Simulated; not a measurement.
# From PBE to G0W0: Y2CF2/Y2CF2 (MXene multilayer), part 3 of 3

How far does one-shot GW move the PBE gap of Y2CF2/Y2CF2 (MXene multilayer)?

PBE, then G0W0 on it, plane waves, PAW. Known limits of the many-body steps: finite bands, screening cutoff and k mesh; no spin-orbit coupling in G0W0; screening cutoff under 40 eV in some runs.

So far. Step 3 (Bands along the symmetry lines): Over mesh and path the gap is 1.118 eV, from k = Γ to k = (0.500, 0.000, 0.000). The least direct gap found is 1.278 eV, at k = (0.500, 0.000, 0.000). The program's warnings for this run: xc potential rough in thin density. Step 4 (G0W0 on the 6×6×1 mesh): Over 6 of 7 irreducible mesh points the G0W0 gap is 1.895 eV, from k = Γ to k = (0.000, -0.500, 0.000). The PBE gap of this run on the mesh is 1.118 eV.

### Step 5. Spin-orbit coupling in PBE

This run has two-component orbitals with spin-orbit coupling.

This step: DFT, PBE with spin-orbit coupling, plane waves, PAW.

The input, input.yaml:

```yaml
crystal:
  lattice:
    - [3.5911971115, 0.0, 0.0]
    - [-1.7955985558, 3.1100679286, 0.0]
    - [0.0, 0.0, 46.3]
  atoms:
    - { symbol: C, position: [0.0, 0.0, 0.4297657445] }
    - { symbol: "Y", position: [0.3333333333, 0.6666666667, 0.4591384985] }
    - { symbol: "Y", position: [0.6666666667, 0.3333333333, 0.4002769167] }
    - { symbol: F, position: [0.6666666667, 0.3333333333, 0.4834332773] }
    - { symbol: F, position: [0.3333333333, 0.6666666667, 0.375222731] }
    - { symbol: C, position: [0.0, 0.0, 0.5702342555] }
    - { symbol: "Y", position: [0.3333333333, 0.6666666667, 0.5997230833] }
    - { symbol: "Y", position: [0.6666666667, 0.3333333333, 0.5408615015] }
    - { symbol: F, position: [0.6666666667, 0.3333333333, 0.624777269] }
    - { symbol: F, position: [0.3333333333, 0.6666666667, 0.5165667227] }
  periodic: [true, true, false]
kpoints:
  mp_grid: { grid: [6, 6, 1] }
  band_path:
    path: [[0.0, 0.0, 0.0], [0.5, 0.0, 0.0], [0.3333333333, 0.3333333333, 0.0]]
    npoints: 1
hamiltonian:
  xc: pbe
scf:
  occupations: { method: fermi_dirac, width: 0.02 }
  n_extra_bands: 14
magnetization:
  noncollinear: true
  spin_orbit: true
output:
  eigenvalues: true
  forces: true
  stress: true
  write_density: true
  write_potential: true
  elf: true
  volumetric_format: npy
```

Started as:

```console
$ dft run input.yaml --threads 4 --pin off --max-ram 17510MiB --backend cpu --events-out ev --progress --plain --runs-dir out
```

Numbers of over 12 decimals in the logs are rounded to 6 here.

Output:

```text
[...]
non-collinear run that drives no moment, with spin-orbit: no starting moment large enough to seed its density (crystal.atoms[].spin), no starting occupations that ask for one, no magnetisation constraint and no magnetic field, so the semilocal B_xc is pinned to zero
Crystal: 10 atoms, lattice volume = 517.119 Å³
Basis set: ecut = 420 eV, 9935 PW (Γ), exchange–correlation on 50×50×640 points (8 copies of the dense FFT grid, shifted against one another)
Bands: 94, of which v1, the nominal top of the filled ones, is band 80 counted from 1 (79 counted from 0)
Symmetry: 12 space group operations + 12 with time reversal
[...]
k-points: 7 of 36
Projection manifold: j_resolved (fully-relativistic pseudo-atomic orbitals)
[...]
SCF iter   1: F=—  HF=-19156.523997 eV  |F-HF|=—  |Δ(HF+E_count)|=         —  Δρ=6.79e-2  dr2=4.25e1  dr2_m=0.00e0 (ungated)  ethr=3.10e-3  |M|=0.00e0 ∫|m|=0.00e0 μB  |m|>n=0.0e0 m-floor=0.0e0 τ_xc=0.0e0  β_m=0.30  ⟨swp⟩=12.1  Hψ=2291  notcnv=0  defer=6
[...]
spin=Noncollinear: Resta preconditioning applied to the charge; magnetization (m_x, m_y, m_z) channels mix plain (no charge-response kernel on spin).
SCF iter   2: F=—  HF=-19146.471085 eV  |F-HF|=—  |Δ(HF+E_count)|=    1.01e1  Δρ=1.89e-2  dr2=2.80e0  dr2_m=0.00e0 (ungated)  ethr=3.10e-3  |M|=0.00e0 ∫|m|=0.00e0 μB  |m|>n=0.0e0 m-floor=0.0e0 τ_xc=0.0e0  β_m=0.33  ⟨swp⟩=4.4  Hψ=820  notcnv=0  defer=58
[...]
site 8: m = (+0.0000, +0.0000, +0.0000) μB, |m| = 0.0000 μB  (R = 0.98 Å)
  site 9: m = (+0.0000, +0.0000, +0.0000) μB, |m| = 0.0000 μB  (R = 0.97 Å)
Free energy (F): -19145.907301 eV
[...]
Internal energy: -19145.907301 eV  (E = F + TS)
E sigma→0 (E₀):  -19145.907301 eV
Fermi energy:    -3.679399 eV
[...]
--- Forces (eV/Å), atoms counted from 1 ---
  atom   1  C      0.00000000     0.00000000    -0.01565741
  atom   2  Y     -0.00000000     0.00000000    -0.05152687
  atom   3  Y      0.00000000    -0.00000000    -0.07012978
  atom   4  F      0.00000000     0.00000000     0.00175863
  atom   5  F      0.00000000    -0.00000000    -0.02850379
  atom   6  C      0.00000000     0.00000000     0.01565741
  atom   7  Y     -0.00000000     0.00000000     0.07012978
  atom   8  Y      0.00000000    -0.00000000     0.05152687
  atom   9  F     -0.00000000     0.00000000     0.02850379
  atom  10  F     -0.00000000    -0.00000000    -0.00175863
  max |Σ_I F_I| component: 2.60e-18 eV/Å
--- 2D stress c σ (N/m, compression-positive) ---
        2.853819       0.000000       0.000000
        0.000000       2.853819       0.000000
        0.000000       0.000000       0.000000
  P = ½ c Tr σ = 2.8538 N/m
--- Band table (eV; the first three rows and the last of 7) ---
  k-point 0: bands = [... 76 lower, -4.2389, -4.2389, -4.2383, -4.2383, -1.4119 (-1.4119°), -1.4119 (-1.4119°), -1.3894 (-1.3895°), -1.3894 (-1.3895°), ... 10 higher]
  k-point 1: bands = [... 76 lower, -4.3435, -4.3435, -4.3093, -4.3093, -1.8695, -1.8695, -1.7766, -1.7766, ... 10 higher]
  k-point 2: bands = [... 76 lower, -4.4150, -4.4150, -4.3907, -4.3907, -2.7746, -2.7746, -2.6126, -2.6126, ... 10 higher]
  k-point 6: bands = [... 76 lower, -4.8242, -4.8242, -4.7962, -4.7962, -1.4011, -1.4011, -1.1829, -1.1829, ... 10 higher]
  ° read free of the cell's end (the report's vacuum.weakly_bound_levels)
[key lines of the parts left out:]
SCF converged after 12 iterations
Magnetization: |M| = 0.0000 μB,  M = (+0.0000, +0.0000, +0.0000) μB
```

Elapsed: 56 s, on 4 threads of Arm Neoverse V1, shared host; peak memory 3.2 GiB; 3.6 min of CPU time.

Numbers from this step:

| Item | Value |
| --- | --- |
| gap | 1.114 eV |
| valence top at | Γ |
| conduction bottom at | M |
| least direct gap | 1.275 eV |
| cell height | 46.30 Å |
| thickness between outer atoms | 11.55 Å |
| ionisation potential (top face) | 4.238 eV |
| electron affinity (top face) | 3.124 eV |

Over mesh and listed points the gap is 1.114 eV, from k = Γ to k = (0.500, 0.000, 0.000). The least direct gap found is 1.275 eV, at k = (0.500, 0.000, 0.000). PBE+SOC against PBE: 1.114 − 1.118 = −0.004 eV, with the same mesh, set of files (read in its fully relativistic form for the spin-orbit run) and cutoff, and both edges at the same k points. The spin-orbit run sees mesh and listed points alone, so its gap is an upper bound: the coupling can move an edge off these points, and the change over the zone, its sign included where it is small, is not known. The program's warnings for this run: xc potential rough in thin density.

### Step 6. The runs together

Each gap is the least one over the points named; times are wall times on shared hosts, not benchmarks. A G0W0 time includes the run's own self-consistent start. Runs with listed points see these and the mesh alone, so an edge that moves elsewhere is missed. Rows marked * are further runs, not shown as steps, whose inputs differ from the G0W0 step on the same start in the columns given; solver thresholds can differ too. Symmetry makes (0.500, 0.000, 0.000) and (0.000, -0.500, 0.000) one point.

| level | mesh | files, cutoff | bands summed, screening | points | gap (eV) | valence top | conduction bottom | least direct gap (eV) | time |
| --- | --- | --- | --- | --- | --- | --- | --- | --- | --- |
| PBE | 6×6×1 | soft_2 PAW, 420 eV | - | mesh and path | 1.118 | Γ | (0.500, 0.000, 0.000) | 1.278 | 11 s |
| PBE+SOC | 6×6×1 | soft_2 PAW, 420 eV | - | mesh and listed points | 1.114 | Γ | (0.500, 0.000, 0.000) | 1.275 | 56 s |
| G0W0@PBE* | 6×6×1 | soft_2 PAW, 420 eV | 213, 28 eV | 6 of 7 irreducible mesh points | 1.804 | Γ | (0.000, -0.500, 0.000) | 1.960 | 91 s |
| G0W0@PBE | 6×6×1 | soft_2 PAW, 420 eV | 455, 50 eV | 6 of 7 irreducible mesh points | 1.895 | Γ | (0.000, -0.500, 0.000) | 2.075 | 4.5 min |

### Step 7. Outcome

```json
{"PBE gap over mesh and path": "1.118 eV, from k = Γ to k = (0.500, 0.000, 0.000)", "G0W0@PBE gap over 6 of 7 irreducible mesh points": "1.895 eV, from k = Γ to k = (0.000, -0.500, 0.000)", "PBE+SOC gap over mesh and listed points": "1.114 eV", "GW settings": "6×6×1 mesh, 415 empty bands, screening to 50 eV", "known limits": "finite bands, screening cutoff and k mesh; no spin-orbit coupling in G0W0; screening cutoff under 40 eV in some runs"}
```

In words: Over 6 of 7 irreducible mesh points the G0W0 gap is 1.895 eV, from k = Γ to k = (0.000, -0.500, 0.000). The PBE gap of this run on the mesh is 1.118 eV. The two states that bound the G0W0 gap lie that far apart at the start, so the correction of the gap is 1.895 − 1.118 = +0.777 eV. The valence state moves by −4.301 − (−4.243) = −0.058 eV and the conduction state by −2.407 − (−3.125) = +0.718 eV, on the run's own scale; with 213 bands the edge states move by +0.213 and +0.899 eV, so the split between the edges depends on the bands and cutoff. Both edges that PBE shows over mesh and path lie at k points where levels were corrected. Levels at other points were not corrected, so a lower G0W0 gap elsewhere in the zone is not ruled out. From 213 bands and 28 eV to 455 bands and 50 eV the gap moves by 1.895 − 1.804 = +0.091 eV; bands and screening cutoff rise together, so their parts are not told apart. Two runs can't test a law of convergence, so the limit is not known. PBE+SOC against PBE: 1.114 − 1.118 = −0.004 eV, with the same mesh, set of files (read in its fully relativistic form for the spin-orbit run) and cutoff, and both edges at the same k points. The spin-orbit run sees mesh and listed points alone, so its gap is an upper bound: the coupling can move an edge off these points, and the change over the zone, its sign included where it is small, is not known. What spin-orbit coupling does to the G0W0 levels was not computed, so no sum with the G0W0 gap is formed. The G0W0 runs are scalar-relativistic. No pair of G0W0 runs that differ in the mesh alone is shown (6×6×1 is a supercell whose nearest images lie 22 Å apart), so the error from the mesh is not known here. G0W0 is shown with one set of atomic data (soft_2 PAW), so the error from the files is not known here. A screening cutoff under 40 eV is crude: G0W0@PBE with 213 bands at 28 eV. Here neighbouring layers have come within bonding distance, so this is no stack of separate sheets.

[Paths, hosts, dates, memory and timing lines, banners, echoed tables and standing remarks are left out of the program output.]

[Logs are printed without paths, hosts, clocks, repeated set-up lines and the standing remarks that a program may print on its own settings, such as how far it seeks lower states.]

[Runs of the session that timed out or met a known fault of the program may be left out.]

[Cells called generated may have been cut or substituted from an entry of the Crystallography Open Database or the Materials Project.]

[Hosts, paths, dates, database ids (printed as entryN), source tags and the programs' standing remarks are cut or masked in the printed files.]
